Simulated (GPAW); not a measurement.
## A GW run on SnS (honeycomb monolayer) in GPAW, with inputs changed

What do changed inputs do to GW on SnS (honeycomb monolayer)?

Program: GPAW 26.7.0. Level of theory: LDA and many-body steps on it, plane waves. Results are calculated unless marked as measured.

## (1) The starting structure

The cell holds 2 atoms: 1 Sn and 1 S. Cell: a = 3.616 Å, b = 3.616 Å, c = 11.400 Å, α = 90.0°, β = 90.0°, γ = 120.0°. Vacuum lies along c.

As a file:

```xyz
2
Lattice="3.6156 0.0000 0.0000 -1.8078 3.1312 0.0000 0.0000 0.0000 11.4000" Properties=species:S:1:pos:R:3
Sn    0.0000    2.0874    4.9623
S     1.8078    1.0437    6.4379
```

The structure was relaxed with LDA. The runs that relaxed it are not among those shown.

## (2) Base

This step: GPAW 26.7.0; G0W0 on LDA, plane waves, PAW.

G0W0 replaces the xc potential by the self-energy, built once from these orbitals. Only a window of levels is corrected, while the sums run over the empty bands that the input names.

run.py reads:

```python
import json
import numpy as np
from gpaw.mpi import world
from gpaw.response.g0w0 import G0W0

gw = G0W0('full.gpw',
    filename='gw',
    kpts=[0, 4, 5, 9],
    bands=(8, 12),
    ecut=24,
    nbands=34,
    truncation='2D',
    integrate_gamma='sphere',
    q0_correction=True,
    frequencies={'type': 'nonlinear', 'domega0': 0.15, 'omega2': 15.0},
    eta=0.1,
    nblocksmax=True)
gw.calculate()
res = {mode: {k: v for k, v in r.items() if k != 'sigma_eskwn'}
       for mode, r in gw.all_results.items()}

if world.rank == 0:
    with open('result.json', 'w') as f:
        json.dump(res, f, default=lambda x: x.tolist())
```

Started as:

```
$ mpirun -n 4 gpaw python run.py
```

Numbers of over 12 decimals in the logs are rounded to 6 here.

What it wrote:

```text
Using integrator: PointIntegrator
NonLinearFrequencyDescriptor(from 0.000 to 40.868 eV, 129 points)
Nonperiodic BCs:  [False False  True]
Using integrator: PointIntegrator
NonLinearFrequencyDescriptor(from 0.000 to 40.868 eV, 129 points)
Nonperiodic BCs:  [False False  True]
Applying analytical 2D correction to W:
    Evaluating Gamma point contribution to W on a 13x13x1 grid
  ___  _ _ _
 |   || | | |
 | | || | | |
 |__ ||_____|
 |___|

BZ k-points: Symmetries present (total): 6

  [... matrices ...]
81 k-points: 9 x 9 x 1 Monkhorst-Pack grid
12 k-points in the irreducible part of the Brillouin zone
       k-points in crystal coordinates                weights
   0:     0.00000000    0.00000000    0.00000000          1/81
   1:     0.11111111    0.00000000    0.00000000          6/81
   2:     0.22222222   -0.11111111    0.00000000          6/81
   3:     0.22222222    0.00000000    0.00000000          6/81
   4:     0.33333333   -0.11111111    0.00000000         12/81
   5:     0.33333333    0.00000000    0.00000000          6/81
   6:     0.33333333    0.33333333    0.00000000          2/81
   7:     0.44444444   -0.22222222    0.00000000          6/81
   8:     0.44444444   -0.11111111    0.00000000         12/81
   9:     0.44444444    0.00000000    0.00000000          6/81
          ...
  11:     0.44444444    0.44444444    0.00000000          6/81

Distributing spins, k-points and bands (1 x 4 x 4) over 1 process
Number of blocks: 4

Quasi particle states:
k-points (IBZ indices): [0, 4, 5, 9]
Band range: (8, 12)
  [... matrices ...]
Computational parameters:
Plane wave cut-off: 24 eV
Number of bands: 34
Coulomb cutoff: 2D
Broadening: 0.1 eV

fxc modes: GW
Kernel: RPA
Using full-frequency real axis integration
Summing all q:

Calculating screened Coulomb potential
2D Coulomb truncation
NonLinearFrequencyDescriptor(from 0.000 to 40.868 eV, 129 points)
Removing empty qpoint cache files...

Calculating chi0 body with:
    Ground state adapter containing:
    Number of spins: 1
    Number of kpoints: 81
    Number of irreducible kpoints: 12
    Number of completely occupied states: 10
    Number of partially occupied states: 10
    Occupied states memory: 2.7685546875 M / cpu

    Linear response parametrization:
    q_c: [0.0, 0.0, 0.0]
    Number of frequency points: 129
    Planewave cutoff: 24.0
    Number of bands: 34
    Number of planewaves: 39
    Broadening (eta): 0.1
    comm.size: 4
    kncomm.size: 1
    blockcomm.size: 4

    Memory estimate of potentially large arrays:
        chi0_wGG: 0.748478 M / cpu
Integrating chi0 body.

Symmetries of q_c:
    Direct symmetries (Uq -> q): 6
    Indirect symmetries (TUq -> q): 6
In total 12 allowed symmetries.

  [... matrices ...]
12 groups of equivalent kpoints. 85.185185% reduction.

Integral kind: spectral function
Integrating chi0 head and wings.

Symmetries of q_c:
    Direct symmetries (Uq -> q): 6
    Indirect symmetries (TUq -> q): 6
In total 12 allowed symmetries.

  [... matrices ...]
12 groups of equivalent kpoints. 85.185185% reduction.

Integral kind: spectral function wings

Calculating chi0 body with:
    Ground state adapter containing:
    Number of spins: 1
    Number of kpoints: 81
    Number of irreducible kpoints: 12
    Number of completely occupied states: 10
    Number of partially occupied states: 10
    Occupied states memory: 2.7685546875 M / cpu

[... the further q-points ...]

Results:
f:      Occupation numbers
eps:     KS-eigenvalues [eV]
vxc:     KS vxc [eV]
exx:     Exact exchange [eV]
sigma:   Self-energies [eV]
dsigma:  Self-energy derivatives
Z:       Renormalization factors
qp:      QP-energies [eV]

k-point 0 (0): (0.000, 0.000, 0.000)                GW
band       f     eps     vxc     exx   sigma  dsigma       Z      qp
                                                                   GW
   8   1.000  -2.510 -16.062 -18.299   2.370  -0.341   0.746  -2.411
   9   1.000  -2.510 -16.062 -18.299   2.370  -0.341   0.746  -2.411
  10   0.000   0.856 -12.325  -7.968  -2.289  -0.263   0.792   2.492
  11   0.000   3.552  -3.268  -1.410  -1.462  -0.174   0.852   3.889

k-point 1 (4): (0.333, -0.111, 0.000)                GW
band       f     eps     vxc     exx   sigma  dsigma       Z      qp
                                                                   GW
   8   1.000  -3.738 -14.867 -17.439   2.545  -0.379   0.725  -3.758
   9   1.000  -2.242 -13.563 -15.543   1.884  -0.343   0.744  -2.313
[...]
k-point 2 (5): (0.333, 0.000, 0.000)                GW
band       f     eps     vxc     exx   sigma  dsigma       Z      qp
                                                                   GW
[...]
k-point 3 (9): (0.444, 0.000, 0.000)                GW
band       f     eps     vxc     exx   sigma  dsigma       Z      qp
                                                                   GW
[...]
9   1.000  -2.724 -13.561 -15.403   1.833  -0.357   0.737  -2.730
  10   0.000   0.080 -12.253  -8.500  -1.912  -0.294   0.773   1.502
  11   0.000   2.100 -11.504  -7.012  -2.416  -0.306   0.766   3.689
```

The job ended after 40 s (4 MPI ranks of Arm Neoverse V1, shared host; peak memory 1.8 GiB; 2.7 min of CPU time).

This step gave:

- G0W0 gap on the mesh: 3.815 eV
- least direct G0W0 gap on the computed points: 4.172 eV
- Z at the valence top: 0.7444
- Z at the conduction bottom: 0.7726
- starting gap on the mesh: 2.322 eV
- k of the valence top: 0.3333, -0.1111, 0
- k of the conduction bottom: 0.4444, 0, 0

The gap on the mesh goes from 2.32 eV to 3.82 eV, a correction of +1.49 eV.

## (3) Point outside the list

run.py: that of step 2 with these lines changed.

```diff
@@ -7,6 +7,6 @@
     filename='gw',
-    kpts=[0, 4, 5, 9],
+    kpts=[17],
     bands=(8, 12),
-    ecut=24,
-    nbands=34,
+    ecut=32,
+    nbands=53,
     truncation='2D',
```

Started as:

```
$ mpirun -n 4 gpaw python run.py
```

What it wrote:

```text
Using integrator: PointIntegrator
NonLinearFrequencyDescriptor(from 0.000 to 50.846 eV, 142 points)
Nonperiodic BCs:  [False False  True]
Using integrator: PointIntegrator
NonLinearFrequencyDescriptor(from 0.000 to 50.846 eV, 142 points)
Nonperiodic BCs:  [False False  True]
Applying analytical 2D correction to W:
    Evaluating Gamma point contribution to W on a 13x13x1 grid
  ___  _ _ _
 |   || | | |
 | | || | | |
 |__ ||_____|
 |___|

--- the script ended with ---
IndexError: index 17 is out of bounds for axis 0 with size 12
```

Wall time 13 s (4 MPI ranks); peak memory 0.7 GiB.

The run stopped with an error after 13 s.

The program's words: IndexError: index 17 is out of bounds for axis 0 with size 12

The fault put into this input: point outside the list.

## (4) The runs together

Times are wall times on 4 MPI ranks of Arm Neoverse V1, shared host, good to a factor of about two.

```
 run   mesh  bands  screening cutoff (eV)  DFT gap (eV)  gap on the mesh (eV)  direct (eV)  time
base  9×9×1     34                     24         2.322                 3.815        4.172  40 s
```

## (5) Summary of results

| Quantity | Value |
| --- | --- |
| base | 3.815 eV |
| known limits | not at the basis limit; no spin-orbit coupling |

**Reading.** Bands and cutoff are finite, so the gap is not at the basis limit. The miss can reach some tenths of an eV and take either sign; the mesh is an error of its own. These stock PAW sets were not made for GW. Mesh or cutoff lie under what a gap needs, so these runs test behaviour and cost; their gaps are not to be quoted. The many-body steps are scalar-relativistic: spin-orbit coupling is not in them.

[Paths, hosts, dates, memory and timing lines, banners, echoed tables and standing remarks are left out of the program output.]

[Logs are printed without paths, hosts, clocks, repeated set-up lines and the standing remarks that a program may print on its own settings, such as how far it seeks lower states.]

[Runs of the session that timed out or met a known fault of the program may be left out.]

[Hosts, paths, dates, database ids (printed as entryN), source tags and the programs' standing remarks are cut or masked in the printed files.]
